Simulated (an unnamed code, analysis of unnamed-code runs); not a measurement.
## Vibrations at H_S in MgS (Fm-3m)

Which modes are local to H_S in MgS (Fm-3m), and how do they shift with mass?

Calculated with the unnamed code; plane-wave PAW DFT, PBE; finite-displacement force constants among the atoms nearest to a defect, the others at rest.

## 1. Set-up

The cell holds 64 atoms: 32 Mg, 31 S and 1 H. Cell: a = 10.459 Å, b = 10.459 Å, c = 10.459 Å, α = 90.0°, β = 90.0°, γ = 90.0°. It derives from MgS (space group Fm-3m). Nearest the centre at fractional (0.250, 0.500, 0.500): H31 at 0.43 Å, Mg19 at 2.55 Å, Mg12 at 2.55 Å, Mg25 at 2.55 Å, Mg57 at 2.79 Å, Mg28 at 2.79 Å, Mg27 at 2.79 Å, S61 at 3.62 Å. The cell carries charge +1.

The cell's shortest repeat is 10.5 Å.

## 2. Vibrational modes, charge +1

Forces under small displacements give the force constants. A mode that lives on the defect needs only the atoms around it, at up to six displacements each.

The 7 atoms nearest to the defect's light atom are displaced in turn, the others stay at rest.

Contents of phon.qp1/input.yaml:

```yaml
crystal:
  lattice:
    - [10.45884561, 0.0, 0.0]
    - [0.0, 10.45884561, 0.0]
    - [0.0, 0.0, 10.45884561]
  atoms:
    - { symbol: Mg, position: [-0.0010064966, -0.00035571583, -0.0004275903] }
    - { symbol: Mg, position: [-0.00172081723, 0.24879159511, 0.24870939802] }
    - { symbol: Mg, position: [0.24910569167, 0.00053623906, 0.25032407062] }
    - { symbol: Mg, position: [0.24910605914, 0.25039320762, 0.00049982265] }
    - { symbol: S, position: [-0.00025137199, -0.00077934194, 0.25018394216] }
    - { symbol: S, position: [-0.00024634248, 0.25024685561, -0.00085794957] }
    - { symbol: S, position: [0.24948168471, -0.00044256815, -0.00050948599] }
    - { symbol: S, position: [0.24878468011, 0.2511334719, 0.25109776441] }
    - { symbol: Mg, position: [-0.00011050622, 0.00053987855, 0.49953895721] }
    - { symbol: Mg, position: [-0.00114561118, 0.24935712831, 0.74959336199] }
    - { symbol: Mg, position: [0.2493911788, 0.00146848932, 0.75003127028] }
    - { symbol: Mg, position: [0.24743071788, 0.25599371976, 0.49785479449] }
    - { symbol: S, position: [0.00027660889, -0.00042530782, 0.74897175155] }
    - { symbol: S, position: [0.00067697146, 0.25115542339, 0.49921892261] }
    - { symbol: S, position: [0.25033454131, 0.00634778293, 0.50077413834] }
    - { symbol: S, position: [0.24911724471, 0.25538573383, 0.74639405692] }
    - { symbol: Mg, position: [-0.0001120201, 0.49960763615, 0.00048412007] }
    - { symbol: Mg, position: [-0.00116010566, 0.74967130568, 0.2492708924] }
    - { symbol: Mg, position: [0.24739927604, 0.49793420777, 0.25626835259] }
    - { symbol: Mg, position: [0.24938464969, 0.75007715826, 0.00143671428] }
    - { symbol: S, position: [0.0006030999, 0.49929851679, 0.25104944024] }
    - { symbol: S, position: [0.00027002629, 0.74905142262, -0.00050579587] }
    - { symbol: S, position: [0.25032430295, 0.5008161803, 0.00643218936] }
    - { symbol: S, position: [0.24910855153, 0.74649240562, 0.25529597201] }
    - { symbol: Mg, position: [0.00573057552, 0.49794402023, 0.49782492252] }
    - { symbol: Mg, position: [-0.00068928569, 0.74981135276, 0.74973496193] }
    - { symbol: Mg, position: [0.24952140777, 0.50002392561, 0.76719930317] }
    - { symbol: Mg, position: [0.24951259817, 0.76705722714, 0.49994289678] }
    - { symbol: S, position: [0.00489510519, 0.49961834178, 0.74639787233] }
    - { symbol: S, position: [0.00486089242, 0.74648752608, 0.4995398276] }
    - { symbol: H, position: [0.22589056526, 0.4767409964, 0.4761645217] }
    - { symbol: S, position: [0.24949246741, 0.74520595163, 0.74515921407] }
    - { symbol: Mg, position: [0.49978297323, -5.54236e-05, -0.00011821659] }
    - { symbol: Mg, position: [0.4991619873, 0.24935533857, 0.24927858544] }
    - { symbol: Mg, position: [0.74913966483, -0.00035341937, 0.24942523782] }
    - { symbol: Mg, position: [0.7491433965, 0.24949985285, -0.00042613737] }
    - { symbol: S, position: [0.49854361555, -0.00042458015, 0.2507146602] }
    - { symbol: S, position: [0.49853853079, 0.25076332631, -0.00049643568] }
    - { symbol: S, position: [0.74926018981, -0.00023563785, -0.00030889627] }
    - { symbol: S, position: [0.74871196654, 0.25024740905, 0.25018801421] }
    - { symbol: Mg, position: [0.49959660922, 0.00147251339, 0.49982461575] }
    - { symbol: Mg, position: [0.49931371012, 0.24981202332, 0.74974523148] }
    - { symbol: Mg, position: [0.74944908116, -5.351201e-05, 0.75021710242] }
    - { symbol: Mg, position: [0.75006014069, 0.25039543186, 0.4995364377] }
    - { symbol: S, position: [0.49857975972, -5.014622e-05, 0.74900858773] }
    - { symbol: S, position: [0.49596001113, 0.2553832785, 0.4995489281] }
    - { symbol: S, position: [0.74905609652, -0.00043665275, 0.49991908424] }
    - { symbol: S, position: [0.74907430228, 0.25077053194, 0.74896916543] }
    - { symbol: Mg, position: [0.49957805658, 0.49988327118, 0.0014385569] }
    - { symbol: Mg, position: [0.49930339372, 0.74980992416, 0.24973988368] }
    - { symbol: Mg, position: [0.75004524553, 0.49961401909, 0.25032475057] }
    - { symbol: Mg, position: [0.74944591768, 0.75028065727, -0.00012035445] }
    - { symbol: S, position: [0.49598263223, 0.49962030052, 0.25531589743] }
    - { symbol: S, position: [0.49857721975, 0.74908273713, -0.00011909537] }
    - { symbol: S, position: [0.74904668275, 0.49998119037, -0.00052153048] }
    - { symbol: S, position: [0.74906449916, 0.74905656963, 0.25070555243] }
    - { symbol: Mg, position: [0.51670515516, 0.50002149493, 0.4999580054] }
    - { symbol: Mg, position: [0.4996088284, 0.75010558503, 0.75004242844] }
    - { symbol: Mg, position: [0.75100243701, 0.49988809399, 0.75002202306] }
    - { symbol: Mg, position: [0.75099187998, 0.75008310452, 0.49981953177] }
    - { symbol: S, position: [0.49471010916, 0.4999961809, 0.74515760766] }
    - { symbol: S, position: [0.49472460237, 0.74520730848, 0.4999250293] }
    - { symbol: S, position: [0.75595174359, 0.50081631173, 0.50077146803] }
    - { symbol: S, position: [0.74944799599, 0.74907995913, 0.74901040539] }
  host:
    repeats: [2, 2, 2]
    atoms:
      - { symbol: Mg, position: [0.0, 0.0, 0.0] }
      - { symbol: Mg, position: [0.0, 0.5, 0.5] }
      # ... 6 more atoms of the perfect host
total_charge: 1
basis:
  ecutwfc: 420
  xc_grid: 2
hamiltonian:
  xc: pbe
kpoints:
  mp_grid: { grid: [1, 1, 1] }
scf:
  occupations: { method: fermi_dirac, width: 0.01 }
  max_iter: 60
output: {}
checkpoint:
  read: "../qp1.relax_smeared.run"
  write: "../phon.qp1.run"
  compress: false
  write_wavefunctions: false
  write_every: 100000
phonons:
  supercell: [1, 1, 1]
  displaced_sites: [11, 18, 24, 26, 27, 30, 56]
```

The run is started by

```
> dft run input.yaml --threads 4 --pin off --max-ram 14131MiB --backend cpu --events-out ev --progress --plain --runs-dir out
```

Numbers of over 12 decimals in the logs are rounded to 6 here.

The program printed:

```text
[... repeated set-up lines and file paths are left out, and long positions are rounded to six places ...]
Engine: dft, aarch64-unknown-linux-gnu
Pseudopotentials: kind: paw
Pseudopotential: Mg, paw, valence charge 10, recommended cutoff 420 eV (normal), Mg.paw
Pseudopotential: S, paw, valence charge 6, recommended cutoff 420 eV (normal), S.paw
Pseudopotential: H, paw, valence charge 1, recommended cutoff 420 eV (normal), H.paw
Functional definition: PBE
  parameter kappa = 0.804
  parameter beta = 0.066725
  exchange = pbe_x(kappa = kappa, mu = beta*pi^2/3)
  correlation = pbe_c(beta = beta)
Crystal: 64 atoms, lattice volume = 1144.066 Å³
Basis set: ecut = 420 eV, 22335 PW (Γ), exchange–correlation on 144×144×144 points (8 copies of the dense FFT grid, shifted against one another)
Bands: 317, of which v1, the nominal top of the filled ones, is band 253 counted from 1 (252 counted from 0)
Symmetry: 1 space group operations
k-points: 1
Non-local potential: Mg, projectors of the file, l = 0: 3, l = 1: 2, l = 2: 1
Non-local potential: S, projectors of the file, l = 0: 2, l = 1: 2, l = 2: 2
Non-local potential: H, projectors of the file, l = 0: 2, l = 1: 1
PAW form: soft (Blöchl's): semilocal exchange-correlation on the pseudo side does not see the compensation charge
PAW one-centre angular grid: Mg, 110 points (default); XC on 64 Gauss nodes
PAW one-centre angular grid: S, 110 points (default); XC on 64 Gauss nodes
PAW one-centre angular grid: H, 110 points (default); XC on 64 Gauss nodes
Initial density: read from a saved state, or passed on in memory by an earlier SCF of this step, an earlier step, the calling program or the single point that the run made first
Initial wavefunctions: those read from a saved state, or passed on in memory by an earlier step or the calling program
Functional: x = pbe(κ = 0.804, μ = 0.219515), c = pbe(β = 0.066725)
iter 1 solved again at ethr=1.95e-11 eV; its pass at ethr=3.10e-3 eV (dr2=9.86e-8 eV) is discarded
SCF iter   1: F=—  HF=-89637.337936 eV  |F-HF|=—  |Δ(HF+E_count)|=         —  Δρ=3.48e-6  dr2=9.87e-8  ethr=1.95e-11  ⟨swp⟩=2.0  Hψ=883  notcnv=0
preconditioner: auto → Resta (q_TF=auto, 2.381 Å⁻¹)  ε∞=3.9  [insulator: Δε(μ)=2.859 eV  Ē_g=10.148 eV  σ=0.010 eV  W_gap=1.00  n_scr=250 (ndim 8)  ℏωp=17.4 eV  f_vac=0.000  D(μ)=0.00/eV (n_scr^D=0)  ε∞_Penn≈3.9]
SCF iter   2: F=—  HF=-89637.337936 eV  |F-HF|=—  |Δ(HF+E_count)|=   7.51e-8  Δρ=2.10e-6  dr2=4.13e-8  ethr=1.95e-11  ⟨swp⟩=2.0  Hψ=375  notcnv=0
SCF iter   3: F=—  HF=-89637.337936 eV  |F-HF|=—  |Δ(HF+E_count)|=   3.85e-8  Δρ=2.32e-7  dr2=8.16e-10  ethr=8.16e-12  ⟨swp⟩=3.0  Hψ=569  notcnv=0
SCF iter   4: F=—  HF=-89637.337936 eV  |F-HF|=—  |Δ(HF+E_count)|=  2.62e-10  Δρ=7.57e-8  dr2=6.27e-11  ethr=1.00e-12  ⟨swp⟩=3.0  Hψ=1165  notcnv=0
SCF iter   5: F=-89637.337936 eV  HF=-89637.337936 eV  |F-HF|=1.46e-11  |Δ(HF+E_count)|=  4.37e-11  Δρ=1.42e-8  dr2=3.68e-12  ethr=1.00e-12  ⟨swp⟩=4.0  Hψ=827  notcnv=0
SCF 1 converged in 5 iterations: F = -89637.337936 eV  dr2 = 3.68e-12
[...]
SCF 2 converged in 8 iterations: F = -89637.337926 eV  dr2 = 6.57e-13
[...]
SCF 3 converged in 14 iterations: F = -89637.337928 eV  dr2 = 3.45e-13
[...]
SCF 4 converged in 8 iterations: F = -89637.337920 eV  dr2 = 5.26e-13
[...]
SCF 5 converged in 13 iterations: F = -89637.337921 eV  dr2 = 2.57e-12
[...]
SCF 6 converged in 8 iterations: F = -89637.337920 eV  dr2 = 5.31e-13
[...]
SCF 7 converged in 13 iterations: F = -89637.337921 eV  dr2 = 2.80e-12
[...]
SCF 8 converged in 7 iterations: F = -89637.337934 eV  dr2 = 5.39e-12
[...]
SCF 9 converged in 13 iterations: F = -89637.337930 eV  dr2 = 1.65e-13
[...]
SCF 10 converged in 7 iterations: F = -89637.337931 eV  dr2 = 5.67e-12
[...]
SCF 11 converged in 13 iterations: F = -89637.337933 eV  dr2 = 3.19e-13
[...]
SCF 12 converged in 7 iterations: F = -89637.337935 eV  dr2 = 5.63e-12
[...]
SCF 13 converged in 13 iterations: F = -89637.337928 eV  dr2 = 6.42e-13
[...]
SCF 14 converged in 8 iterations: F = -89637.337920 eV  dr2 = 5.26e-13
[...]
SCF 39 converged in 14 iterations: F = -89637.337924 eV  dr2 = 4.87e-14
[...]
SCF 40 converged in 8 iterations: F = -89637.337919 eV  dr2 = 6.77e-13
[...]
SCF 41 converged in 13 iterations: F = -89637.337920 eV  dr2 = 6.01e-12
[...]
SCF 42 converged in 8 iterations: F = -89637.337919 eV  dr2 = 6.83e-13
[...]
SCF 43 converged in 14 iterations: F = -89637.337920 eV  dr2 = 1.12e-13
SCF converged after 5 iterations
Free energy (F): -89637.337936 eV
Harris-Foulkes:  -89637.337936 eV  (|F-HF|=1.46e-11)
Internal energy: -89637.337936 eV  (E = F + TS)
E sigma→0 (E₀):  -89637.337936 eV
Fermi energy:    7.461893 eV
--- Per-component energies (eV) ---
  E_band       = -10783.574989
  E_kinetic    = 5812.803671
  E_local      = -53889.203753  (includes V_loc(G=0)·N_el)
  E_nonlocal   = 3918.881840
  E_hartree    = 19210.173293
  E_xc         = -3983.478452
  E_vxc        = -3967.815136  (∫ρ·V_xc dr)
  E_paw        = -27981.184053  (= ΣΔE_a)
  E_vpaw       = -1078.587053  (= ΣTr[D̂ρ^β])
  E_aug_tail   = -0.001129  (compensation charges beyond the density's cutoff)
  E_ewald      = -32725.329352
  E_smearing   = -0.000000  (= −TS)
  E_closure    = -0.000000  (closes the sum)
  E_deformation_potential = 13.118550  (in the stress; not in F)
  Σ components = -89637.337936   (vs F -89637.337936, Δ=0.00e0)
--- Forces (eV/Å), atoms counted from 1 ---
  atom   1  Mg    -0.00002456     0.00000142     0.00004128
  atom   2  Mg     0.00002214    -0.00007595     0.00003677
  [... 9 atoms left out ...]
  atom  12  Mg    -0.00002796     0.00045279    -0.00021507
  [... 6 atoms left out ...]
  atom  19  Mg    -0.00020789    -0.00028497    -0.00068727
  [... 5 atoms left out ...]
  atom  25  Mg    -0.00033653    -0.00023379    -0.00014383
  [... 1 atom left out ...]
  atom  27  Mg     0.00012785    -0.00013766    -0.00061057
  atom  28  Mg     0.00000944     0.00026430     0.00010027
  [... 2 atoms left out ...]
  atom  31  H      0.00074361    -0.00036618     0.00137512
  atom  32  S      0.00017866    -0.00003526     0.00008789
  [... 24 atoms left out ...]
  atom  57  Mg    -0.00053010    -0.00011184    -0.00010924
  [... 3 atoms left out ...]
  atom  61  S      0.00012456    -0.00005776    -0.00002177
  atom  62  S      0.00004789     0.00002348     0.00019835
  [... 2 atoms left out ...]
  max |Σ_I F_I| component: 1.46e-4 eV/Å
--- Band table (eV) ---
  k-point 0: bands = ["-68.7591", "-68.7584", "-68.7581", "-68.7557", [... 309 left out ...] "13.6968", "13.7004", "13.7006", "13.7840"]
--- Phonons: 42 displaced members + reference (amplitude 0.0025 Å, Σ member SCF iterations 448) ---
  symmetry images taken by strict's conditions (phonons.symmetry_images: auto; settled by no image being taken that strict refuses)
  force constants formed among 7 of 64 sites (Mg 11, Mg 18, Mg 24, Mg 26, Mg 27, H 30, Mg 56); the other 57 at rest. The modes move the named sites alone.
  the frequencies, the zero-point energy and the sums are of the block with the acoustic sum rule laid on its rows. Row sums over every site: 4.4e-4 eV/Å² at the most
  transpose residual: 7.2e-5 eV/Å²
  largest component of a force at the reference: 1.4e-3 eV/Å on a named site, 7.8e-4 eV/Å on a site at rest
  frequencies among the named sites at Γ of the cell (cm⁻¹): 130.21 131.23 164.32 208.27 208.34 208.69 213.05 213.32 231.46 231.64 231.65 231.74 233.29 233.32 264.34 267.35 267.42 269.43 588.04 591.02 607.24
  unstable modes among the named sites: 0
  frequencies as built, with no sum rule (cm⁻¹): 130.23 131.25 164.32 208.27 208.34 208.69 213.06 213.33 231.46 231.64 231.65 231.74 233.29 233.33 264.34 267.35 267.42 269.44 588.07 591.04 607.16
  zero-point energy: 0.354929 eV/cell   skipped modes (ω ≤ 0): 0
  not written: the harmonic force-constant file, the file of eigenvectors (these modes' are written with the force constants), the density of states and the dispersion, which are of every site
```

Run time: 12 min. Hardware: 4 threads of Arm Neoverse N1, shared host; peak memory 1.4 GiB; 45 min of CPU time.

In the SCF lines HF is the Harris–Foulkes energy and dr2 the Hartree energy of the density residual, in eV; the loop may stop once dr2 is under the threshold and the program's other checks hold. Hψ counts applications of the Hamiltonian.

Frequencies (cm⁻¹): 130, 131, 164, 208, 208, 209, 213, 213, 231, 232, 232, 232, 233, 233, 264, 267, 267, 269, 588, 591, 607.

The highest modes, neighbours within 0.3 cm⁻¹ together, with the atoms that hold the largest share of the mass-weighted motion:

| mode (cm⁻¹) | modes | mostly on | share |
| --- | --- | --- | --- |
| 607 | 1 | H31 | 0.96 |
| 591 | 1 | H31 | 0.96 |
| 588 | 1 | H31 | 0.96 |
| 269 | 1 | 6 Mg atoms | 1.00 |
| 267 | 2 | 6 Mg atoms | 1.00 |
| 264 | 1 | 6 Mg atoms | 1.00 |
| 233 | 2 | 6 Mg atoms | 0.99 |

Displacements in the mode at 607 cm⁻¹, the longest set to 1:

| atom | x | y | z |
| --- | --- | --- | --- |
| H31 | 0.59 | 0.50 | 0.63 |

The same force constants with one atom's mass changed (harmonic; one of equivalent atoms and modes; a selection: the three modes with most weight on each atom were tried, and rows pass where the shift fits the atom's share). 0.113 u is the muon, whose zero-point motion makes the harmonic value poor.

| atom | mass (u) | new mass (u) | mode (cm⁻¹) | with the new mass (cm⁻¹) | old over new |
| --- | --- | --- | --- | --- | --- |
| H31 | 1.008 | 0.113 | 607 | 1785 | 0.340 |
| H31 | 1.008 | 0.113 | 591 | 1735 | 0.341 |
| H31 | 1.008 | 0.113 | 588 | 1725 | 0.341 |
| H31 | 1.008 | 2.014 | 607 | 438 | 1.386 |
| H31 | 1.008 | 2.014 | 591 | 427 | 1.385 |
| H31 | 1.008 | 2.014 | 588 | 425 | 1.384 |
| H31 | 1.008 | 3.016 | 607 | 367 | 1.654 |
| H31 | 1.008 | 3.016 | 591 | 358 | 1.653 |
| H31 | 1.008 | 3.016 | 588 | 356 | 1.650 |
| Mg25 | 24.305 | 25.983 | 232 | 229 | 1.014 |
| Mg19 | 24.305 | 25.983 | 208 | 206 | 1.013 |

## 3. Summary of results

```json
{"atoms displaced": "7", "highest modes": "607, 591, 588, 269 cm⁻¹", "highest mode lies on": "H31, share 0.96"}
```

**Reading.** The highest mode among the displaced atoms lies at 607 cm⁻¹, with a share of 0.96 on H31. More than 3 % above the host's highest zone-centre mode (389 cm⁻¹, from a linear-response run of the host's unit cell, which may be at another functional or a lower cutoff, so it is good to some per cent) lie 607 cm⁻¹ (H31), 591 cm⁻¹ (H31), 588 cm⁻¹ (H31). A mode above the host's spectrum can't spread into the crystal, and holding atoms can only lower the highest mode, so that one is local unless the host has higher modes off the zone centre. In the relaxed cell the nearest neighbours of H31 are Mg19 at 2.32 Å, Mg25 at 2.32 Å and Mg12 at 2.33 Å. Deuterium moves the 607 cm⁻¹ mode to 438 cm⁻¹, a ratio of 1.386 against √2 = 1.414 for a hydrogen on a fixed wall. Limits: harmonic modes at zero temperature, the far atoms held, one cell of 64 atoms sampled at the zone centre, and PBE's own bond lengths, which move frequencies by a few per cent.

[Logs are printed without paths, hosts, clocks, repeated set-up lines and the standing remarks that a program may print on its own settings, such as how far it seeks lower states.]

[Hosts, paths, dates, database ids (printed as entryN), source tags and the programs' standing remarks are cut or masked in the printed files.]

[For some hosts the program warned that the k-mesh of the response run may be too coarse for force constants and the static dielectric constant; such warnings are not shown here.]
